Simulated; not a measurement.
# Metal on semiconductor: Si/CaF2/NiSi2, part 2 of 5

Aim: where the metal's Fermi level sits in the semiconductor's gap in Si/CaF2/NiSi2, and what the stack passes. The semiconductor is Si diamond(111), undoped, with its far face capped by hydrogen, and the metal is NiSi2 fluorite(111), with CaF2 fluorite(111) between them (whole trilayers). After relaxation the nearest pair at the metal is Si–F at 3.74 Å, at a slant, too long for a bond. The common net has a side of 3.868 Å, which strains the semiconductor by +0.0 %, the layer between by -0.7 % and the metal by +0.7 %, against typed lattice constants near PBE's. The first steps treat the bulk crystals alone.

PBE DFT, plane waves, PAW files (the session's first sound run).

So far. Step 2 (The strained electrode, 6 atoms, electrode Si …): Little changed from the start: no atom moved by 0.005 Å and no cell edge by 0.1 %.

### Step 4. Relaxing the interfaces

System of this step: Si/CaF2/NiSi2. The cell holds 21 atoms: 9 Si, 6 F, 3 Ca, 2 Ni and 1 H. Its edges and angles: a = 3.868 Å, b = 3.868 Å, c = 37.197 Å, α = 90.0°, β = 90.0°, γ = 120.0°. Vacuum lies along c.

The bonds at the contact set its dipole, and with it the barrier heights, so the interface is relaxed first in a short slab. The dipole correction removes the field between the unlike outer faces.

input.yaml reads:

```yaml
crystal:
  lattice:
    - [3.868, 0.0, 0.0]
    - [-1.934, 3.3497862618, 0.0]
    - [0.0, 0.0, 37.1972788369]
  atoms:
    - { symbol: Si, position: [0.0, 0.0, 0.2150694957] }
    - { symbol: Si, position: [0.33333333, 0.66666667, 0.2362943951] }
    - { symbol: Si, position: [0.33333333, 0.66666667, 0.2999690934] }
    - { symbol: Si, position: [0.66666667, 0.33333333, 0.3211939929] }
    - { symbol: Si, position: [0.66666667, 0.33333333, 0.3848686912] }
    - { symbol: Si, position: [0.0, 0.0, 0.4060935906] }
    - { symbol: F, position: [0.33333333, 0.66666667, 0.4356656463] }
    - { symbol: Ca, position: [0.66666667, 0.33333333, 0.4571544079] }
    - { symbol: F, position: [0.0, 0.0, 0.4786431695] }
    - { symbol: F, position: [0.66666667, 0.33333333, 0.5216206927] }
    - { symbol: Ca, position: [0.0, 0.0, 0.5431094543] }
    - { symbol: F, position: [0.33333333, 0.66666667, 0.5645982159] }
    - { symbol: F, position: [0.0, 0.0, 0.6075757391] }
    - { symbol: Ca, position: [0.33333333, 0.66666667, 0.6290645007] }
    - { symbol: F, position: [0.66666667, 0.33333333, 0.6505532623] }
    - { symbol: Si, position: [0.0, 0.0, 0.680125318] }
    - { symbol: Ni, position: [0.33333333, 0.66666667, 0.7010863552] }
    - { symbol: Si, position: [0.66666667, 0.33333333, 0.7220473925] }
    - { symbol: Si, position: [0.33333333, 0.66666667, 0.7639694671] }
    - { symbol: Ni, position: [0.66666667, 0.33333333, 0.7849305043] }
    - { symbol: H, position: [0.0, 0.0, 0.1747439652] }
kpoints:
  mp_grid: { grid: [8, 8, 1] }
scf:
  occupations: { method: fermi_dirac, width: 0.1 }
  max_iter: 150
hamiltonian:
  xc: pbe
efield:
  axis: 3
  dipole_correction: true
relax:
  f_tol: 0.04
  max_steps: 60
output:
  forces: true
```

On the command line:

```sh
> dft run input.yaml --threads 8 --pin off --max-ram 24576MiB --backend cpu --events-out ev --progress --plain --runs-dir out
```

Numbers of over 12 decimals in the logs are rounded to 6 here.

What it wrote:

```text
[...]
Crystal: 21 atoms, lattice volume = 481.964 Å³
Basis set: ecut = 420 eV, 9497 PW (Γ), exchange–correlation on 54×54×500 points (8 copies of the dense FFT grid, shifted against one another)
Bands: 94, of which v1, the nominal top of the filled ones, is band 73 counted from 1 (72 counted from 0)
Symmetry: 6 space group operations
[...]
k-points: 10 of 64 (time reversal used)
[...]
SCF iter   1: F=—  HF=-27730.866755 eV  |F-HF|=—  |Δ(HF+E_count)|=         —  Δρ=1.51e-2  dr2=8.59e0  ethr=1.77e-3  p=-0.037 e·Å  D=-1.41e-2 V/Å  ΔV_dip=0.52 eV  dr2_dipole=6.23e0  V_vac-E_F(+/−)=4.39/3.87 eV  ⟨swp⟩=12.8  Hψ=5858  notcnv=0  defer=37
efield: sawtooth ramp at fractional position 0.9298 (placed from the atoms, in the widest stretch of the axis that holds none; the zero of the levels goes with the place), width 0.1000; the density the first Hamiltonian is built on has a dipole p = -0.037 e·Å; the dipole correction subtracts the counter field D = -1.41e-2 V/Å, which shifts the + side's vacuum level by +0.52 eV against the − side's; the planar-averaged density in the ramp window peaks in size at 4.6e-5 e/Å³
[...]
SCF iter   2: F=—  HF=-27730.698552 eV  |F-HF|=—  |Δ(HF+E_count)|=   1.68e-1  Δρ=4.82e-3  dr2=3.93e-1  ethr=1.77e-3  p=0.089 e·Å  D=3.34e-2 V/Å  ΔV_dip=-1.24 eV  dr2_dipole=1.26e-2  V_vac-E_F(+/−)=3.96/5.21 eV  ⟨swp⟩=3.3  Hψ=1300  notcnv=0  defer=75
[...]
SCF iter   9: F=-27730.683893 eV  HF=-27730.683897 eV  |F-HF|=4.06e-6  |Δ(HF+E_count)|=   1.61e-5  Δρ=3.57e-5  dr2=6.28e-6  ethr=1.57e-8  p=0.037 e·Å  D=1.40e-2 V/Å  ΔV_dip=-0.52 eV  dr2_dipole=5.61e-7  V_vac-E_F(+/−)=3.96/4.48 eV  ⟨swp⟩=4.0  Hψ=2878  notcnv=0
WARN: efield: at this solve's end the planar-averaged density reaches 1.12e-5 e/Å³ inside the ramp window [0.9030, 0.0567] (bound 1e-5 e/Å³), and -2.24e-6 e/Å³ on another of its planes; the window's nearer edge stands 4.39 Å from this solve's nearest atom along the axis. Its work functions, free energy, forces, stress, dipole, levels and responses can be off, and this figure does not tell by how much. A short vacuum, a low `basis.ecutwfc` or `basis.ecutrho_ratio` and negative occupations (`scf.occupations.method`) can put density there. See the manual's quickstart, § The vacuum guard
SCF 1 converged in 9 iterations: F = -27730.683893 eV  dr2 = 6.28e-6
[...]
relax step   1: F+E_penalty+E_count = -27730.68389260 eV  Δ(F+E_penalty+E_count) = +0.000e0 eV  max|allowed force component| = 3.137e0 eV/Å  Δτ_max = 0.0000 Å  (9 SCF iters, dr2 threshold 4.00e-5 eV, accepted)
[...]
SCF iter   1: F=—  HF=-27732.888498 eV  |F-HF|=—  |Δ(HF+E_count)|=         —  Δρ=1.03e-2  dr2=1.20e0  ethr=8.32e-4  p=0.037 e·Å  D=1.40e-2 V/Å  ΔV_dip=-0.52 eV  dr2_dipole=8.25e-2  V_vac-E_F(+/−)=3.86/4.38 eV  ⟨swp⟩=1.0  Hψ=4243  notcnv=0  defer=78
efield: sawtooth ramp at fractional position 0.9298 (handed on by an earlier solve), width 0.1000; the density the first Hamiltonian is built on has a dipole p = 0.037 e·Å; the dipole correction subtracts the counter field D = 1.40e-2 V/Å, which shifts the + side's vacuum level by -0.52 eV against the − side's; the planar-averaged density in the ramp window peaks in size at 1.8e-5 e/Å³
[...]
SCF iter   2: F=—  HF=-27732.754651 eV  |F-HF|=—  |Δ(HF+E_count)|=   1.34e-1  Δρ=7.19e-3  dr2=4.29e-1  ethr=8.27e-4  p=0.037 e·Å  D=1.41e-2 V/Å  ΔV_dip=-0.52 eV  dr2_dipole=1.11e-1  V_vac-E_F(+/−)=3.93/4.46 eV  ⟨swp⟩=3.5  Hψ=1780  notcnv=0  defer=79
[...]
SCF iter   9: F=-27732.688583 eV  HF=-27732.688589 eV  |F-HF|=5.84e-6  |Δ(HF+E_count)|=   8.01e-6  Δρ=6.90e-5  dr2=2.16e-5  ethr=6.90e-8  p=0.038 e·Å  D=1.42e-2 V/Å  ΔV_dip=-0.53 eV  dr2_dipole=3.81e-7  V_vac-E_F(+/−)=3.95/4.48 eV  ⟨swp⟩=3.0  Hψ=3509  notcnv=0
[...]
SCF 2 converged in 9 iterations: F = -27732.688583 eV  dr2 = 2.16e-5
relax step   2: F+E_penalty+E_count = -27732.68858290 eV  Δ(F+E_penalty+E_count) = -2.005e0 eV  max|allowed force component| = 1.629e0 eV/Å  Δτ_max = 0.1918 Å  (9 SCF iters, dr2 threshold 1.00e-4 eV, accepted)
[...]
SCF iter   9: F=-27733.586345 eV  HF=-27733.586383 eV  |F-HF|=3.87e-5  |Δ(HF+E_count)|=   4.64e-6  Δρ=6.44e-5  dr2=4.84e-5  ethr=6.90e-8  p=0.035 e·Å  D=1.30e-2 V/Å  ΔV_dip=-0.48 eV  dr2_dipole=3.33e-6  V_vac-E_F(+/−)=3.97/4.45 eV  ⟨swp⟩=3.0  Hψ=3665  notcnv=0
SCF 3 converged in 9 iterations: F = -27733.586345 eV  dr2 = 4.84e-5
relax step   3: F+E_penalty+E_count = -27733.58634473 eV  Δ(F+E_penalty+E_count) = -8.978e-1 eV  max|allowed force component| = 5.293e-1 eV/Å  Δτ_max = 0.1946 Å  (9 SCF iters, dr2 threshold 1.00e-4 eV, accepted)
[... from here on, the SCF cycles and remarks between the steps are left out ...]
relax step   4: F+E_penalty+E_count = -27733.96773661 eV  Δ(F+E_penalty+E_count) = -3.814e-1 eV  max|allowed force component| = 2.450e-1 eV/Å  Δτ_max = 0.1947 Å  (10 SCF iters, dr2 threshold 2.96e-5 eV, accepted)
relax step   5: F+E_penalty+E_count = -27734.20978432 eV  Δ(F+E_penalty+E_count) = -2.420e-1 eV  max|allowed force component| = 1.622e-1 eV/Å  Δτ_max = 0.1950 Å  (10 SCF iters, dr2 threshold 6.34e-6 eV, accepted)
relax step   6: F+E_penalty+E_count = -27734.40707262 eV  Δ(F+E_penalty+E_count) = -1.973e-1 eV  max|allowed force component| = 1.990e-1 eV/Å  Δτ_max = 0.2000 Å  (10 SCF iters, dr2 threshold 5.63e-6 eV, accepted)
relax step   7: F+E_penalty+E_count = -27734.57345832 eV  Δ(F+E_penalty+E_count) = -1.664e-1 eV  max|allowed force component| = 1.068e-1 eV/Å  Δτ_max = 0.2000 Å  (10 SCF iters, dr2 threshold 1.73e-5 eV, accepted)
relax step   8: F+E_penalty+E_count = -27734.67761171 eV  Δ(F+E_penalty+E_count) = -1.042e-1 eV  max|allowed force component| = 1.158e-1 eV/Å  Δτ_max = 0.2000 Å  (11 SCF iters, dr2 threshold 3.29e-6 eV, accepted)
relax step   9: F+E_penalty+E_count = -27734.74583101 eV  Δ(F+E_penalty+E_count) = -6.822e-2 eV  max|allowed force component| = 8.771e-2 eV/Å  Δτ_max = 0.1917 Å  (10 SCF iters, dr2 threshold 3.86e-6 eV, accepted)
relax step  10: F+E_penalty+E_count = -27734.78362051 eV  Δ(F+E_penalty+E_count) = -3.779e-2 eV  max|allowed force component| = 2.060e-1 eV/Å  Δτ_max = 0.1945 Å  (10 SCF iters, dr2 threshold 4.42e-6 eV, accepted)
relax step  11: F+E_penalty+E_count = -27734.79261353 eV  Δ(F+E_penalty+E_count) = -8.993e-3 eV  max|allowed force component| = 4.391e-1 eV/Å  Δτ_max = 0.1952 Å  (10 SCF iters, dr2 threshold 2.44e-5 eV, accepted)
relax step  12: F+E_penalty+E_count = -27734.81673066 eV  Δ(F+E_penalty+E_count) = -2.412e-2 eV  max|allowed force component| = 4.283e-2 eV/Å  Δτ_max = 0.1083 Å  (9 SCF iters, dr2 threshold 1.00e-4 eV, accepted)
relax step  13: F+E_penalty+E_count = -27734.81675778 eV  Δ(F+E_penalty+E_count) = -2.712e-5 eV  max|allowed force component| = 4.247e-2 eV/Å  Δτ_max = 0.0000 Å  (7 SCF iters, accepted)
relax step  14: F+E_penalty+E_count = -27734.82031504 eV  Δ(F+E_penalty+E_count) = -3.557e-3 eV  max|allowed force component| = 2.248e-2 eV/Å  Δτ_max = 0.0946 Å  (12 SCF iters, accepted)
[...]
SCF iter  12: F=-27734.821497 eV  HF=-27734.821498 eV  |F-HF|=2.30e-8  |Δ(HF+E_count)|=   3.76e-7  Δρ=3.94e-6  dr2=5.69e-8  ethr=6.90e-11  p=0.029 e·Å  D=1.08e-2 V/Å  ΔV_dip=-0.40 eV  dr2_dipole=3.52e-10  V_vac-E_F(+/−)=3.98/4.39 eV  ⟨swp⟩=3.1  Hψ=3882  notcnv=0
[...]
SCF 15 converged in 12 iterations: F = -27734.821497 eV  dr2 = 5.69e-8
relax step  15: F+E_penalty+E_count = -27734.82149749 eV  Δ(F+E_penalty+E_count) = -1.182e-3 eV  max|allowed force component| = 1.817e-2 eV/Å  Δτ_max = 0.0867 Å  (12 SCF iters, accepted)
SCF converged after 12 iterations
Free energy (F): -27734.821497 eV
[...]
Internal energy: -27734.661912 eV  (E = F + TS)
E sigma→0 (E₀):  -27734.741705 eV
Entropy (-TS):   -0.159586 eV (-7.599 meV/atom)
Fermi energy:    3.637260 eV
Dipole field:    D = 0.010761 V/Å  (p = 0.028662 e·Å, saw-weighted, corrected)
Work function:   Φ+ = 3.9757 eV (in doubt: plateau slope 1.0e-1 eV/Å)   Φ− = 4.3896 eV
Levels:          The Fermi level and band energies are counted from a zero that moves with the ramp; work functions are not
Vacuum region:   at the solve's end the planar-averaged density reaches 9.27e-4 e/Å³ inside the ramp window [0.9030, 0.0567] (bound 1e-5 e/Å³)
[...]
--- Forces (eV/Å), atoms counted from 1 ---
  atom   1  Si    -0.00000000    -0.00000000     0.00331161
  atom   2  Si     0.00000000     0.00000000     0.00172512
  atom   3  Si    -0.00000000    -0.00000000    -0.00069426
  atom   4  Si     0.00000000     0.00000000    -0.00253308
  atom   5  Si    -0.00000000    -0.00000000    -0.00171583
  atom   6  Si     0.00000000     0.00000000    -0.00268905
  atom   7  F     -0.00000000    -0.00000000     0.01304038
  atom   8  Ca     0.00000000     0.00000000    -0.01501986
  atom   9  F      0.00000000     0.00000000     0.00667094
  atom  10  F     -0.00000000    -0.00000000     0.00131768
  atom  11  Ca     0.00000000    -0.00000000     0.00358451
  atom  12  F      0.00000000     0.00000000    -0.00486767
  atom  13  F     -0.00000000    -0.00000000    -0.01098596
  atom  14  Ca    -0.00000000    -0.00000000     0.01818025
  atom  15  F      0.00000000     0.00000000    -0.01171296
  atom  16  Si     0.00000000     0.00000000    -0.00017054
  atom  17  Ni     0.00000000     0.00000000     0.00456124
  atom  18  Si     0.00000000     0.00000000     0.00173533
  atom  19  Si    -0.00000000    -0.00000000     0.00019734
  atom  20  Ni    -0.00000000    -0.00000000    -0.00265805
  atom  21  H      0.00000000     0.00000000    -0.00115624
  max |Σ_I F_I| component: 1.21e-4 eV/Å
--- Relaxed structure (15 steps of the walk, 15 accepted, 0 SCFs on fresh bases) ---
  F+E_penalty+E_count = -27734.82149749 eV   max|allowed force component| = 1.817e-2 eV/Å
  atoms:
    - { symbol: Si, position: [-3.018667592007351e-17, 0, 0.172659] }
    - { symbol: Si, position: [0.333333, 0.666667, 0.193128] }
    - { symbol: Si, position: [0.333333, 0.666667, 0.256810] }
    - { symbol: Si, position: [0.666667, 0.333333, 0.277650] }
    - { symbol: Si, position: [0.666667, 0.333333, 0.341812] }
    - { symbol: Si, position: [-3.331505858687073e-17, 0, 0.359288] }
    - { symbol: F, position: [0.333333, 0.666667, 0.439681] }
    - { symbol: Ca, position: [0.666667, 0.333333, 0.461900] }
    - { symbol: F, position: [3.532066848567734e-18, 0, 0.483605] }
    - { symbol: F, position: [0.666667, 0.333333, 0.525880] }
    - { symbol: Ca, position: [3.30954701255603e-18, 0, 0.547759] }
    - { symbol: F, position: [0.333333, 0.666667, 0.569517] }
    - { symbol: F, position: [3.016394956143418e-18, 0, 0.611814] }
    - { symbol: Ca, position: [0.333333, 0.666667, 0.633604] }
    - { symbol: F, position: [0.666667, 0.333333, 0.655528] }
    - { symbol: Si, position: [3.9972708698042914e-17, 0, 0.736284] }
    - { symbol: Ni, position: [0.333333, 0.666667, 0.754367] }
    - { symbol: Si, position: [0.666667, 0.333333, 0.773602] }
    - { symbol: Si, position: [0.333333, 0.666667, 0.818048] }
    - { symbol: Ni, position: [0.666667, 0.333333, 0.833242] }
    - { symbol: H, position: [-3.028052503754792e-17, 0, 0.132202] }
```

Wall time 92 s (8 threads of Intel Xeon Platinum 8375C at 2.90GHz (Ice Lake), shared host); peak memory 2 GiB; 11 min of CPU time.

This run has no spin polarisation although its electron count is odd.

Relaxation path:

| step | energy less that of the first step (eV) | largest force component (eV/Å) |
| --- | --- | --- |
| 1 | 0.0000 | 3.1373 |
| 2 | -2.0047 | 1.6293 |
| 3 | -2.9025 | 0.5293 |
| 4 | -3.2838 | 0.2450 |
| 5 | -3.5259 | 0.1622 |
| 6 | -3.7232 | 0.1990 |
| 7 | -3.8896 | 0.1068 |
| 8 | -3.9937 | 0.1158 |
| 9 | -4.0619 | 0.0877 |
| 10 | -4.0997 | 0.2060 |
| 11 | -4.1087 | 0.4391 |
| 12 | -4.1328 | 0.0428 |
| 13 | -4.1329 | 0.0425 |
| 14 | -4.1364 | 0.0225 |
| 15 | -4.1376 | 0.0182 |

Forces are held to the 6 operations that the run works with; a distortion that breaks them can't arise in this run.

The atoms that moved most (Å):

```
atom     dx     dy      dz  length
Si16  0.000  0.000   2.089   2.089
Si19  0.000  0.000   2.012   2.012
Ni17  0.000  0.000   1.982   1.982
Si18  0.000  0.000   1.918   1.918
Ni20  0.000  0.000   1.797   1.797
 Si6  0.000  0.000  -1.741   1.741
 Si4  0.000  0.000  -1.620   1.620
 Si2  0.000  0.000  -1.606   1.606
```

This step gave:

| Quantity | Value |
| --- | --- |
| free energy | -27734.8215 eV |
| Fermi energy | 3.637 eV |

The largest force component on a free atom ends at 0.018 eV/Å. At one or more of this run's solves the program warned of density in the dipole ramp over its bound, where dipole, forces and levels can be off.

(Continued in part 3 of 5.)

[Logs are printed without paths, hosts, clocks, repeated set-up lines and the standing remarks that a program may print on its own settings, such as how far it seeks lower states.]

[Hosts, paths, dates, database ids (printed as entryN), source tags and the programs' standing remarks are cut or masked in the printed files.]
